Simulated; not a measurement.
**Au(111) / 3 × (3 Pt(111), 3 Au(111)) / Au(111): do interface resistances add?**

Aim: resistance against the number of bilayers, first Au(111) / 3 × (3 Pt(111), 3 Au(111)) / Au(111).

Main program and level: unnamed code; plane-wave DFT, PBE, PAW files; ballistic transport by layer matching (Landauer), zero bias; PAW set soft_1, in the first sound run; inputs show where later runs differ.

Report form: the programs' logs are mostly left out.

**1. Set-up**

The cell holds 24 atoms: 15 Au and 9 Pt. Cell: a = 2.884 Å, b = 2.884 Å, c = 54.163 Å, α = 90.0°, β = 90.0°, γ = 120.0°. It derives from Au and Pt. Regions: lead, 9 atoms (9 Au); films, 15 atoms (9 Pt and 6 Au). The structure is stacked along c, and the current runs across the ab planes.

**2. With 3 films**

The film is laid into the lead at the lead's in-plane lattice, and the cell closes on the lead's own image. The mesh across the current, 30×30, is finer than the density's, because channels open and close sharply across the zone. Energies from -1 to 1 eV in steps of 0.036 eV cover the slope of the Fermi function at 300 K, so the program can form a conductance.

Contents of input.yaml:

```yaml
crystal:
  lattice:
    - [2.8837582304, 0.0, 0.0]
    - [-1.4418791152, 2.4974078859, 0.0]
    - [0.0, 0.0, 54.1634370426]
  atoms:
    - { symbol: Au, position: [0.0, 0.0, 0.0217358689] }
    - { symbol: Au, position: [0.3333333333, 0.6666666667, 0.0652076068] }
    - { symbol: Au, position: [0.6666666667, 0.3333333333, 0.1086793446] }
    - { symbol: Au, position: [0.0, 0.0, 0.1521510824] }
    - { symbol: Pt, position: [0.3333333333, 0.6666666667, 0.1932160587] }
    - { symbol: Pt, position: [0.6666666667, 0.3333333333, 0.2318742734] }
    - { symbol: Pt, position: [0.0, 0.0, 0.2705324881] }
    - { symbol: Au, position: [0.3333333333, 0.6666666667, 0.3115974644] }
    - { symbol: Au, position: [0.6666666667, 0.3333333333, 0.3550692023] }
    - { symbol: Au, position: [0.0, 0.0, 0.3985409401] }
    - { symbol: Pt, position: [0.3333333333, 0.6666666667, 0.4396059164] }
    - { symbol: Pt, position: [0.6666666667, 0.3333333333, 0.4782641311] }
    - { symbol: Pt, position: [0.0, 0.0, 0.5169223458] }
    - { symbol: Au, position: [0.3333333333, 0.6666666667, 0.5579873221] }
    - { symbol: Au, position: [0.6666666667, 0.3333333333, 0.6014590599] }
    - { symbol: Au, position: [0.0, 0.0, 0.6449307977] }
    - { symbol: Pt, position: [0.3333333333, 0.6666666667, 0.685995774] }
    - { symbol: Pt, position: [0.6666666667, 0.3333333333, 0.7246539887] }
    - { symbol: Pt, position: [0.0, 0.0, 0.7633122035] }
    - { symbol: Au, position: [0.3333333333, 0.6666666667, 0.8043771797] }
    - { symbol: Au, position: [0.6666666667, 0.3333333333, 0.8478489176] }
    - { symbol: Au, position: [0.0, 0.0, 0.8913206554] }
    - { symbol: Au, position: [0.3333333333, 0.6666666667, 0.9347923932] }
    - { symbol: Au, position: [0.6666666667, 0.3333333333, 0.9782641311] }
kpoints:
  mp_grid: { grid: [15, 15, 1] }
hamiltonian:
  xc: pbe
  pseudopotentials: { kind: paw, paw: { folder: soft_1 } }
scf:
  occupations: { method: fermi_dirac, width: 0.1 }
output:
  transmission: { leads: [[0, 1]], kmesh: [30, 30], e_range: [-1.0, 1.0], de: 0.036 }
  write_potential: true
  write_density: true
  volumetric_format: npy
  elf: true
```

Run with:

```sh
$ dft run input.yaml --threads 4 --pin off --max-ram 8192MiB --backend cpu --events-out ev --progress --plain --runs-dir out
```

The job ended after 5.8 min (4 threads of Arm Neoverse V1, shared host; peak memory 3.1 GiB; 18 min of CPU time).

This step gave:

```
free energy                                                                : -309989.3752 eV
energy at zero smearing                                                    : -309989.0777 eV
Fermi energy                                                               : 21.59 eV
cell area                                                                  : 7.202 Å²
step of the lead's potential                                               : 1.4 meV
ballistic conductance of the lead                                          : 8.55e14 S/m²
estimated errors of the lead's conductance                                 : 0, 4.1, 0.4 % (band edges, k-mesh, distance from neutral)
lead conductance per cell                                                  : 0.7944 G₀
conductance of the junction                                                : 5.63e14 S/m²
junction conductance per cell                                              : 0.5238 G₀
estimated errors of the junction's conductance                             : 0.5, 0, 6.6, 1.5, 0.6 % (energy step, band edges, k-mesh, leads' steps, distance from neutral)
area resistance that the stack adds (contact term taken off, spin by spin) : 0.6046 fΩ m²
```

Per spin. The transmission, zone mean by energy, zero at the Fermi level:

| energy (eV) | transmission, zone mean |
| --- | --- |
| -1.000 | 0.430 |
| -0.964 | 0.492 |
| -0.892 | 0.532 |
| -0.856 | 0.487 |
| -0.784 | 0.513 |
| -0.748 | 0.545 |
| -0.676 | 0.583 |
| -0.640 | 0.563 |
| -0.568 | 0.507 |
| -0.532 | 0.513 |
| -0.460 | 0.543 |
| -0.424 | 0.523 |
| -0.352 | 0.529 |
| -0.316 | 0.519 |
| -0.244 | 0.498 |
| -0.208 | 0.517 |
| -0.136 | 0.537 |
| -0.100 | 0.550 |
| -0.028 | 0.524 |
| 0.008 | 0.517 |
| 0.080 | 0.557 |
| 0.116 | 0.544 |
| 0.188 | 0.565 |
| 0.224 | 0.582 |
| 0.296 | 0.605 |
| 0.332 | 0.588 |
| 0.404 | 0.566 |
| 0.440 | 0.613 |
| 0.476 | 0.632 |
| 0.512 | 0.611 |
| 0.548 | 0.608 |
| 0.620 | 0.637 |
| 0.656 | 0.629 |
| 0.728 | 0.624 |
| 0.764 | 0.623 |
| 0.836 | 0.648 |
| 0.872 | 0.670 |
| 0.908 | 0.688 |
| 0.944 | 0.686 |
| 0.980 | 0.674 |

Per spin. Table of open channels, zone mean, lead by energy, zero at the Fermi level:

| energy (eV) | open channels, zone mean, lead |
| --- | --- |
| -1.000 | 0.657 |
| -0.928 | 0.683 |
| -0.856 | 0.697 |
| -0.784 | 0.71 |
| -0.712 | 0.723 |
| -0.676 | 0.723 |
| -0.604 | 0.723 |
| -0.532 | 0.737 |
| -0.460 | 0.737 |
| -0.388 | 0.75 |
| -0.316 | 0.79 |
| -0.244 | 0.783 |
| -0.172 | 0.783 |
| -0.100 | 0.783 |
| -0.028 | 0.797 |
| 0.008 | 0.797 |
| 0.080 | 0.797 |
| 0.152 | 0.797 |
| 0.224 | 0.843 |
| 0.296 | 0.843 |
| 0.368 | 0.837 |
| 0.440 | 0.837 |
| 0.512 | 0.837 |
| 0.584 | 0.837 |
| 0.656 | 0.837 |
| 0.692 | 0.837 |
| 0.764 | 0.85 |
| 0.836 | 0.863 |
| 0.908 | 0.877 |
| 0.980 | 0.873 |

Transmission over k1 and k2. At 0.0080 eV from the Fermi level.

Ten even steps from '_' (0.00) to '@' (1.00), each cell a mean:
```
##..--@@@@**##++##++##++%%@@--::##__________________________
__++%%@@####++++++++++++##@@##%%++++________________________
--@@%%##%%@@@@@@@@%%%%@@@@@@%%%%##@@##--____________________
==##--@@@@@@@@@@##******##@@@@@@@@@@**==##__________________
__%%__@@@@@@@@@@@@++%%%%%%**@@@@@@@@@@**====________________
__@@__@@@@%%##@@@@##%%##**##%%@@@@##%%@@%%::##..____________
::%%__@@%%****####%%%%::..::++%%%%**##**##@@====--::________
==##__@@@@****@@##++--**______@@::++##%%**##@@**==**::______
__@@++@@@@%%**%%##::____##....##____::**@@**%%@@@@++@@..____
++++@@%%@@@@%%##%%**____::______....__::%%**%%@@@@@@##@@..==
@@..%%%%%%@@@@@@@@%%**####__________####%%%%@@@@@@@@%%@@**--
####..@@##@@@@@@@@##%%..__..________::____####%%@@@@@@##@@--
______==@@**@@@@##++@@++..__..++....**____--######%%@@@@**@@
--______++**--@@@@**##@@**--__@@____..##__==##@@**##@@@@..##
==________==**::**@@##**%%##%%%%::..__..%%%%%%%%****%%@@__%%
______________--**==@@%%##**@@@@%%**++**%%%%@@%%####%%@@__%%
________________..++::%%@@@@@@@@@@++%%@@@@++@@@@@@@@@@@@__%%
::__________________%%--##@@@@@@@@%%********##@@@@@@@@@@::%%
==__________________::==%%@@##%%@@@@@@%%##%%%%@@@@@@%%####%%
__________________________####@@##@@%%%%##%%%%%%##%%##@@@@##
++__________________________++==++@@##--==--==--++++@@@@==..
@@##____--==________==--__..@@####--::==**::::::::**++::..##
```
Columns: k1 (b1) from -0.5 to 0.467; rows upwards: k2 (b2) from -0.5 to 0.467.

Open channels over k1 and k2. At 0.0080 eV from the Fermi level.

Ten even steps from '0' (0.00) to '9' (1.00), each cell a mean:
```
999999999999999999900000000079
999999999999999999900000000004
999999999999999999970000000000
999999999999999999999300000000
999999999999999999999960000000
999999999999999999999998100000
999999999999999999999999930000
999999999999999999999999996000
999999999999977799999999999999
999999999999900059999999999999
999999999999900002999999999999
999999999999992000999999999999
999999999999999555999999999999
911199999999999999999999999999
900006999999999999999999999999
900000399999999999999999999999
900000018999999999999999999999
900000000599999999999999999999
900000000039999999999999999999
910000000000999999999999999999
994000000000999999999999999999
999777777777999999999999999999
```
Columns: k1 (b1) from -0.5 to 0.467; rows upwards: k2 (b2) from -0.5 to 0.467.

Valence density in the ca plane at fractional y = 0.000, with atoms of Au and Pt within 0.2 Å of it. It is the smooth field of the valence electrons, not physical close to the nuclei.

Ten steps, logarithmic in the rise over the least value, from '0' (0 e/Å³) to '9' (14 e/Å³), each cell a mean:
```
98521111000011112689973111100011123789852111
76311222100122211467752122211122222577632122
43112343211244321234321234422234322234321234
21112454322355421112111245432345431122111345
22112454311344321122211234432344422222211245
64211233211233211356532223321233322356531233
87421111100111112578863112110112123688742111
98621110000001112699973111100011114799862111
```
Columns run along c (16.0 Å, from fractional 0.02 to 0.32 of the cell), rows up along a (2.9 Å). Atoms in or near the plane, at fractional coordinates: Au at (0.15, 0.00), Pt at (0.27, 0.00).

ELF in the ca plane at fractional y = 0.000, with atoms of Au and Pt within 0.2 Å of it. It is the smooth field of the valence electrons, not physical close to the nuclei.

Ten even steps from '0' (0.12) to '9' (0.78), each cell a mean:
```
86411111000011112468752111100011122566642111
54311121100122111355532112211112122456531112
32111333211233211123221123322223322223211233
11112344211244321111111244322234421112111244
21112343211244311112111234322234421122211234
43211222111122211244421122211122222345421122
65311111000111111456642111110111122566642111
96421110000001112479852111100001112567652111
```
Columns run along c (16.0 Å, from fractional 0.02 to 0.32 of the cell), rows up along a (2.9 Å). Atoms in or near the plane, at fractional coordinates: Au at (0.15, 0.00), Pt at (0.27, 0.00).

Electrostatic potential energy in the ca plane at fractional y = 0.000, with atoms of Au and Pt within 0.2 Å of it. With pseudopotentials it is smooth inside the atoms' cores, unlike the true potential.

Ten even steps from '0' (-31 eV) to '9' (24 eV), each cell a mean:
```
01589999999999998410038999999999997100048999
24799988999988999732369998999998998511279998
78999767899876899987789976789876789876899876
99998645899755699999999864579864589999999864
89999756899865799998899975689865689988999865
46899878999987899854579988899987899743589987
12699999999999999521148999999999998300059999
01489999999999998300027999999999997100038999
```
Columns run along c (16.0 Å, from fractional 0.02 to 0.32 of the cell; values clipped at the 3rd and 97th percentile), rows up along a (2.9 Å). Atoms in or near the plane, at fractional coordinates: Au at (0.15, 0.00), Pt at (0.27, 0.00).

The lead's potential steps by 1.4 meV from period to period, small in itself. The program estimates the junction's conductance to 6.6 % from the k-mesh, 0.6 % from the leads' distance from neutral and 1.5 % from their steps.

By hand: 1/G − 1/G_lead = 1/0.5635 − 1/0.8547 = 0.605 fΩ m² with G in 10¹⁵ S/m².

**3. With 4 films, bilayers 4**

The stack now holds 4 films; the k-mesh follows the cell, and the energies span -0.27 to 0.27 eV.

System of this step: Au(111) / 4 × (3 Pt(111), 3 Au(111)) / Au(111). The cell holds 30 atoms: 18 Au and 12 Pt. Cell: a = 2.884 Å, b = 2.884 Å, c = 67.509 Å, α = 90.0°, β = 90.0°, γ = 120.0°. It derives from Au and Pt. Regions: lead, 9 atoms (9 Au); films, 21 atoms (12 Pt and 9 Au). The structure is stacked along c, and the current runs across the ab planes.

Contents of input.yaml:

```yaml
crystal:
  lattice:
    - [2.8837582304, 0.0, 0.0]
    - [-1.4418791152, 2.4974078859, 0.0]
    - [0.0, 0.0, 67.5087585862]
  atoms:
    - { symbol: Au, position: [0.0, 0.0, 0.0174390611] }
    - { symbol: Au, position: [0.3333333333, 0.6666666667, 0.0523171834] }
    - { symbol: Au, position: [0.6666666667, 0.3333333333, 0.0871953056] }
    - { symbol: Au, position: [0.0, 0.0, 0.1220734279] }
    - { symbol: Pt, position: [0.3333333333, 0.6666666667, 0.155020564] }
    - { symbol: Pt, position: [0.6666666667, 0.3333333333, 0.1860367139] }
    - { symbol: Pt, position: [0.0, 0.0, 0.2170528639] }
    - { symbol: Au, position: [0.3333333333, 0.6666666667, 0.25] }
[... 18 atom lines left out ...]
    - { symbol: Au, position: [0.6666666667, 0.3333333333, 0.8779265721] }
    - { symbol: Au, position: [0.0, 0.0, 0.9128046944] }
    - { symbol: Au, position: [0.3333333333, 0.6666666667, 0.9476828166] }
    - { symbol: Au, position: [0.6666666667, 0.3333333333, 0.9825609389] }
kpoints:
  mp_grid: { grid: [15, 15, 1] }
hamiltonian:
  xc: pbe
  pseudopotentials: { kind: paw, paw: { folder: soft_1 } }
scf:
  occupations: { method: fermi_dirac, width: 0.1 }
output:
  transmission:
    leads: [[0, 1]]
    kmesh: [30, 30]
    e_range: [-0.27, 0.27]
    de: 0.036
  write_potential: true
  write_density: true
  volumetric_format: npy
```

It took 4.7 min on 4 threads; peak memory 4.6 GiB.

This step gave:

- free energy: -387016.7850 eV
- energy at zero smearing: -387016.3928 eV
- Fermi energy: 21.65 eV
- step of the lead's potential: 1.3 meV
- conductance of the junction: 5.49e14 S/m²
- junction conductance per cell: 0.5100 G₀
- estimated errors of the junction's conductance: 0.1, 0.1, 7, 1.6, 0.8 % (energy step, band edges, k-mesh, leads' steps, distance from neutral)
- area resistance that the stack adds (contact term taken off, spin by spin): 0.6525 fΩ m²

Per spin. Table of transmission, zone mean by energy, zero at the Fermi level:

| energy (eV) | transmission, zone mean |
| --- | --- |
| -0.270 | 0.503 |
| -0.234 | 0.505 |
| -0.198 | 0.498 |
| -0.162 | 0.515 |
| -0.126 | 0.528 |
| -0.090 | 0.533 |
| -0.054 | 0.501 |
| -0.018 | 0.494 |
| 0.018 | 0.485 |
| 0.054 | 0.574 |
| 0.090 | 0.510 |
| 0.126 | 0.522 |
| 0.162 | 0.541 |
| 0.198 | 0.560 |
| 0.234 | 0.577 |
| 0.270 | 0.578 |

The conductance of the junction is 5.5e14 S/m², 2.6 % under the 5.6e14 S/m² of the last finished run, within the error estimates, leads' steps apart, of 6.6 and 7 %.

(Part 1 of 2 ends here.)

[Logs are printed without paths, hosts, clocks, repeated set-up lines and the standing remarks that a program may print on its own settings, such as how far it seeks lower states.]

[Hosts, paths, dates, database ids (printed as entryN), source tags and the programs' standing remarks are cut or masked in the printed files.]
